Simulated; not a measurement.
# 1 ML Ni on Rh(111), hcp site, 2 substrate layers: spin Hall conductivity from Wannier functions

Wanted: a Wannier model of 1 ML Ni on Rh(111), hcp site, 2 substrate layers with spin–orbit coupling and its spin Hall conductivity.

Program: an electronic-structure code. Level of theory: PBE with U = 8 eV on Rh, plane waves, spinors with spin–orbit coupling; Wannier interpolation. Results are calculated unless marked as measured.

### Step 1. Set-up

The cell holds 3 atoms: 2 Rh and 1 Ni. Cell: a = 2.684 Å, b = 2.684 Å, c = 18.257 Å, α = 90.0°, β = 90.0°, γ = 120.0°. pseudomorphic film on a typed substrate lattice, hard-sphere layer spacings, unrelaxed, 14 A of vacuum. Vacuum lies along c.

 

### Step 2. Self-consistent run

Anomalous and spin Hall currents need spin–orbit coupling here, so the states are spinors from the start. The run fixes the density and the energy scale for the windows of the Wannier step. With the coupling on, the direction of the moments lowers the symmetry and decides which components may be finite. A path through the zone is solved too, as a test for the model.

Starting order: parallel moments, majority spin along (0.00, 0.00, 1.00).

File input.yaml:

```yaml
crystal:
  lattice:
    - [2.683965, 0.0, 0.0]
    - [-1.341983, 2.324382, 0.0]
    - [0.0, 0.0, 18.256736]
  atoms:
    - { symbol: Rh, position: [0.0, 0.0, 0.38342] }
    - { symbol: Rh, position: [0.666667, 0.333333, 0.503455] }
    - { symbol: Ni, position: [0.0, 0.0, 0.61658], spin: 1.0, spin_axis: [0.0, 0.0, 1.0] }
kpoints:
  mp_grid: { grid: [7, 7, 1], shift: [0.5, 0.5, 0.0] }
  band_path:
    path:
      - [0.0, 0.0, 0.0]
      - [0.4999999665, -7.95e-08, 0.0]
      - [0.333333311, 0.3333332762, 0.0]
      - [0.0, 0.0, 0.0]
    npoints: 15
scf:
  occupations: { method: fermi_dirac, width: 0.05 }
  n_extra_bands: 28
  max_iter: 120
hamiltonian:
  xc: pbe
  pseudopotentials: { kind: nc_fr }
  hubbard: { sites: [{ species: Rh, l: d, u_eff: 8.0 }], double_counting: fll }
magnetization:
  noncollinear: true
  spin_orbit: true
basis:
  ecutwfc: 930.0
  xc_grid: 3
output:
  write_bands: true
  eigenvalues: true
checkpoint:
  write: ck
```

Run with:

```
$ dft run input.yaml --threads 2 --pin off --max-ram 5120MiB --backend cpu --events-out ev --progress --plain --runs-dir out
```

Numbers of over 12 decimals in the logs are rounded to 6 here.

Output:

```text
Warning: the atoms were moved onto the symmetric positions of the space group found under crystal.symmetry.tolerance 1.0e-5 (fractional; no operation is sought that the atoms, as they stand in a round, miss by more than twice it, and no atom is moved by as much as it), and the run uses the moved positions. Before a round's move an operation carried an atom to 1.79e-6 Å from where it should land, the largest such dist [...]
Warning: basis.ecutwfc = 930 eV is below the records' recommended 1333.357926 eV, and the density's cutoff is lower with it unless basis.ecutrho_ratio is high enough to keep the records' density cutoff: compare with a run at a higher cutoff
Warning: crystal.symmetry: narrowed to the stabiliser of the k-point mesh — unitary ops 3 → 1, anti-unitary 3 → 1; excluded 4 operations that carry a point of the 7×7×1 mesh (shift [0.5, 0.5, 0]) off the mesh (the run samples exactly the mesh kpoints.mp_grid names, as under crystal.symmetry.detect: false, and its converged state has the mesh's symmetry, not the crystal's; ε∞, the Born charges and the force constants  [...]
scf.n_extra_bands = 28 over 52 filled bands (N_el = 52.0): the run solves 80 bands
Engine: dft, x86_64-unknown-linux-gnu
Pseudopotentials: kind: nc_fr
Pseudopotential: Rh, nc_fr, valence charge 17, recommended cutoff 1197.300995 eV (normal), Rh.nc_fr.paw (PseudoDojo's, or run here from an input of PseudoDojo's: the run reads no file of this project's for it)
Pseudopotential: Ni, nc_fr, valence charge 18, recommended cutoff 1333.357926 eV (normal), Ni.nc_fr.paw (PseudoDojo's, or run here from an input of PseudoDojo's: the run reads no file of this project's for it)
Functional definition: PBE
  parameter kappa = 0.804
  parameter beta = 0.066725
  exchange = pbe_x(kappa = kappa, mu = beta*pi^2/3)
  correlation = pbe_c(beta = beta)
Crystal: 3 atoms, lattice volume = 113.896 Å³
Basis set: ecut = 930 eV, 7387 PW (Γ), exchange–correlation on 81×81×576 points (27 copies of the dense FFT grid, shifted against one another)
Bands: 80, of which v1, the nominal top of the filled ones, is band 52 counted from 1 (51 counted from 0)
Symmetry: 1 space group operations + 1 with time reversal
k-points: 28 of 49 (time reversal used)
Projection manifold: j_resolved (fully-relativistic pseudo-atomic orbitals)
Non-local potential: Rh, projectors of the file, l = 0: 2, l = 1: 4, l = 2: 4
Non-local potential: Ni, projectors of the file, l = 0: 2, l = 1: 4, l = 2: 4
Initial density: superposition of atomic densities (neutral atoms: chi_scale 0, normalization atom)
Starting moments: Σ|m| = 1 μB on 1 of 3 sites
Initial wavefunctions: pseudopotential atomic-orbital guess
Functional: x = pbe(κ = 0.804, μ = 0.219515), c = pbe(β = 0.066725)
[...]
SCF iter   6: F=—  HF=-10934.016560 eV  |F-HF|=—  |Δ(HF+E_count)|=   6.86e-3  Δρ=1.59e-2  dr2=2.53e-1  dr2_m=6.23e-2  ethr=3.10e-3  |M|=1.72e0 ∫|m|=1.86e0 μB  |m|>n=4.8e-2 m-floor=4.8e-2 τ_xc=1.0e-3 mc-row=4.8e-2 uncertified=3001  β_m=0.30  ⟨swp⟩=1.7  Hψ=2141  notcnv=0  defer=497
SCF iter   7: F=—  HF=-10934.117013 eV  |F-HF|=—  |Δ(HF+E_count)|=   1.00e-1  Δρ=2.42e-2  dr2=1.69e0  dr2_m=1.05e-1  ethr=4.86e-4  |M|=2.14e0 ∫|m|=2.28e0 μB  |m|>n=3.6e-3 m-floor=3.8e-3 τ_xc=1.9e-3 mc-row=3.8e-3 uncertified=731764  β_m=1.00  ⟨swp⟩=2.1  Hψ=3150  notcnv=0  defer=514
SCF iter   8: F=—  HF=-10934.204009 eV  |F-HF|=—  |Δ(HF+E_count)|=   8.70e-2  Δρ=1.62e-2  dr2=2.36e-1  dr2_m=6.92e-2  ethr=4.86e-4  |M|=2.48e0 ∫|m|=2.64e0 μB  |m|>n=0.0e0 m-floor=0.0e0 τ_xc=3.8e-3 mc-row=0.0e0 uncertified=510  β_m=0.30  ⟨swp⟩=2.1  Hψ=2355  notcnv=0  defer=506
SCF iter   9: F=—  HF=-10934.357945 eV  |F-HF|=—  |Δ(HF+E_count)|=   1.54e-1  Δρ=2.68e-2  dr2=2.48e-1  dr2_m=1.89e-1  ethr=4.53e-4  |M|=2.62e0 ∫|m|=2.79e0 μB  |m|>n=0.0e0 m-floor=0.0e0 τ_xc=4.6e-3 mc-row=0.0e0 uncertified=975  β_m=0.30  ⟨swp⟩=1.3  Hψ=2255  notcnv=0  defer=506
[...]
spin-set hold released at iteration 21 (site moments' squared step at or under half its running peak, from the soft ceiling on): the magnetisation degrees of freedom join the quasi-Newton model from the next iteration; the mixer history was flushed
[...]
SCF iter  36: F=—  HF=-10936.457800 eV  |F-HF|=—  |Δ(HF+E_count)|=   1.12e-2  Δρ=2.94e-3  dr2=5.79e-2  dr2_m=1.85e-3  ethr=3.93e-6  |M|=3.96e0 ∫|m|=4.16e0 μB  |m|>n=0.0e0 m-floor=0.0e0 τ_xc=1.6e-1 mc-row=0.0e0 uncertified=11  β_m=0.14  ⟨swp⟩=3.5  Hψ=3960  notcnv=0  defer=560  recentre
SCF iter  37: F=—  HF=-10936.450560 eV  |F-HF|=—  |Δ(HF+E_count)|=   7.24e-3  Δρ=1.25e-3  dr2=5.20e-3  dr2_m=4.48e-4  ethr=3.93e-6  |M|=4.01e0 ∫|m|=4.19e0 μB  |m|>n=0.0e0 m-floor=0.0e0 τ_xc=1.5e-1 mc-row=0.0e0 uncertified=11  β_m=0.15  ⟨swp⟩=2.5  Hψ=3237  notcnv=0  defer=560
SCF iter  38: F=—  HF=-10936.459132 eV  |F-HF|=—  |Δ(HF+E_count)|=   8.57e-3  Δρ=7.77e-4  dr2=7.39e-4  dr2_m=2.64e-4  ethr=3.93e-6  |M|=3.99e0 ∫|m|=4.19e0 μB  |m|>n=0.0e0 m-floor=0.0e0 τ_xc=1.7e-1 mc-row=0.0e0 uncertified=37  β_m=0.37  ⟨swp⟩=2.8  Hψ=3597  notcnv=0  defer=560
SCF iter  39: F=—  HF=-10936.464722 eV  |F-HF|=—  |Δ(HF+E_count)|=         —  Δρ=1.09e-3  dr2=1.77e-3  dr2_m=4.12e-4  ethr=1.42e-6  |M|=3.99e0 ∫|m|=4.19e0 μB  |m|>n=2.4e-2 m-floor=2.4e-2 τ_xc=1.8e-1 mc-row=2.4e-2 uncertified=5857  β_m=0.37  ⟨swp⟩=3.5  Hψ=4052  notcnv=0  defer=560
SCF iter  40: F=—  HF=-10936.468355 eV  |F-HF|=—  |Δ(HF+E_count)|=   3.63e-3  Δρ=1.15e-3  dr2=5.55e-4  dr2_m=4.48e-4  ethr=1.42e-6  |M|=3.97e0 ∫|m|=4.18e0 μB  |m|>n=1.2e-1 m-floor=1.2e-1 τ_xc=1.9e-1 mc-row=1.2e-1 uncertified=780  β_m=0.69  ⟨swp⟩=3.2  Hψ=3670  notcnv=0  defer=560
SCF iter  41: F=—  HF=-10936.472589 eV  |F-HF|=—  |Δ(HF+E_count)|=   4.23e-3  Δρ=2.34e-3  dr2=1.75e-2  dr2_m=1.11e-3  ethr=1.07e-6  |M|=3.96e0 ∫|m|=4.18e0 μB  |m|>n=5.8e-2 m-floor=5.8e-2 τ_xc=1.9e-1 mc-row=5.8e-2 uncertified=974  β_m=0.41  ⟨swp⟩=3.2  Hψ=3784  notcnv=0  defer=560  recentre
SCF iter  42: F=—  HF=-10936.472445 eV  |F-HF|=—  |Δ(HF+E_count)|=   1.45e-4  Δρ=7.63e-4  dr2=1.39e-3  dr2_m=1.78e-4  ethr=1.07e-6  |M|=3.94e0 ∫|m|=4.15e0 μB  |m|>n=5.8e-2 m-floor=5.8e-2 τ_xc=1.8e-1 mc-row=5.8e-2 uncertified=820  β_m=0.10  ⟨swp⟩=3.2  Hψ=3777  notcnv=0  defer=560
```

Elapsed: 20 min, on 2 threads of Intel Xeon Platinum 8488C (Sapphire Rapids), shared host; peak memory 2.2 GiB.

Reading the cycles: dr2 is the Hartree energy of the density residual (eV), the measure of convergence; HF is the Harris–Foulkes estimate of the energy, which meets the free energy F at convergence.

The run was cut off at its time limit.

### Step 3. Outcome

| Quantity | Value |
| --- | --- |
| Hall conductivities | none obtained |

In words: The self-consistent run was stopped at its time limit, so no Wannier model was built.

[Logs and program files are shortened in this print: banners, set-up blocks, solver, clock and traceback lines can be left out without a mark of their own.]

[Logs are printed without paths, hosts, clocks, repeated set-up lines and the standing remarks that a program may print on its own settings, such as how far it seeks lower states.]

[Hosts, paths, dates, database ids (printed as entryN), source tags and the programs' standing remarks are cut or masked in the printed files.]

[Where a cell is said to come from a database of computed structures, the database is the Materials Project.]

[Lattice constants of own cells that a recipe calls measured were typed without a cited source.]
